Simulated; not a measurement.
## 1T-FeClI under MoSi2As4, AA': dipole of the cell against applied field, fitted and tested on a withheld row

System: 1T-FeClI under MoSi2As4, AA', 1 I, 1 Fe, 1 Cl, 4 As, 2 Si and 1 Mo in the cell. Cell as run: a = 3.599, b = 3.599, c = 34.695 Å, angles 90.0, 90.0, 120.0°, 10 atoms. From the study “Stack of 1T-FeClI under MoSi2As4, upper layer turned by 180° in a perpendicular field”.

Method: plane-wave DFT, PBE-D3(BJ), built-in PAW; response to a field along the normal, atoms held. The program's warnings: dispersion switch in reach and xc potential rough in thin density. There is no gap over 0.03 eV, with or without the field. For an open d or f shell that can be the fault of a semilocal functional without a Hubbard term. Spin-orbit coupling is left out, which matters for the bands of elements this heavy. The outer anions sit over the metal atoms, one of several polytypes of such layers and not the lowest for every compound.

The table, with one value held back:

| applied field (V/Å) | dipole of the cell (e·Å) |
| --- | --- |
| -0.2 | -0.2620 |
| -0.1 | -0.1479 |
| 0 | -0.0319 |
| 0.1 | ? |
| 0.2 | 0.2015 |
| 0.35 | 0.3770 |

**Question.** Choose a law, fit it, and give the withheld dipole of the cell (applied field = 0.1 V/Å).

**Law.** In a weak field the induced dipole is proportional to the field, so the points should lie on a straight line whose intercept is the permanent dipole. In symbols, p = c0 + c1 F, with dipole of the cell in e·Å.

**Fit.** Least squares on 5 rows: the means are 0.05 for F and 0.02734 for the value; the sums about the means are Sxx = 0.2 and Sxy = 0.232605. So c1 = Sxy/Sxx = 1.16302 and c0 = 0.02734 − c1 × 0.05 = -0.030811.

| applied field (V/Å) | computed | fit | computed − fit |
| --- | --- | --- | --- |
| -0.2 | -0.2620 | -0.26342 | 0.00141 |
| -0.1 | -0.1479 | -0.14711 | -0.00079 |
| 0 | -0.0319 | -0.03081 | -0.00109 |
| 0.2 | 0.2015 | 0.20179 | -0.00029 |
| 0.35 | 0.3770 | 0.37625 | 0.00075 |

The slope, 1.16 e Å²/V, is the response of the cell; times 14.40 eV Å it is a polarisability volume α of 16.7 Å³. Over the cell's area of 11.22 Å², 4πα/A = 18.8 Å, which in a slab model is d (1 − 1/ε).

**Prediction.** At applied field = 0.1 V/Å the law predicts 0.08549 e·Å. The computed value is 0.0846 e·Å, 0.00089 below the prediction (1.0 % of it). The row lies between fitted rows, so this is an interpolation. The miss is about equal to the rms residual of the fit, 0.00094.

Measured cost of this study's runs, whether or not they are used above (PBE-D3(BJ), spin-polarised, FeSi2MoAs4ICl, 10 atoms, k-mesh 18×18×1, cutoff 420 eV), all on 4 threads of Arm Neoverse V2, shared host:

| run | runs | wall time |
| --- | --- | --- |
| SCF, bands and DOS | 2 | 3.4 to 3.9 min each |
| SCF and bands | 4 | 3.1 to 3.5 min each |

[Hosts, paths, dates, database ids (printed as entryN), source tags and the programs' standing remarks are cut or masked in the printed files.]

[Maps of the electrostatic potential energy from the program leave out the sawtooth potential of an applied field or a dipole correction, so their vacuum need not be flat; planar profiles and work functions include it.]
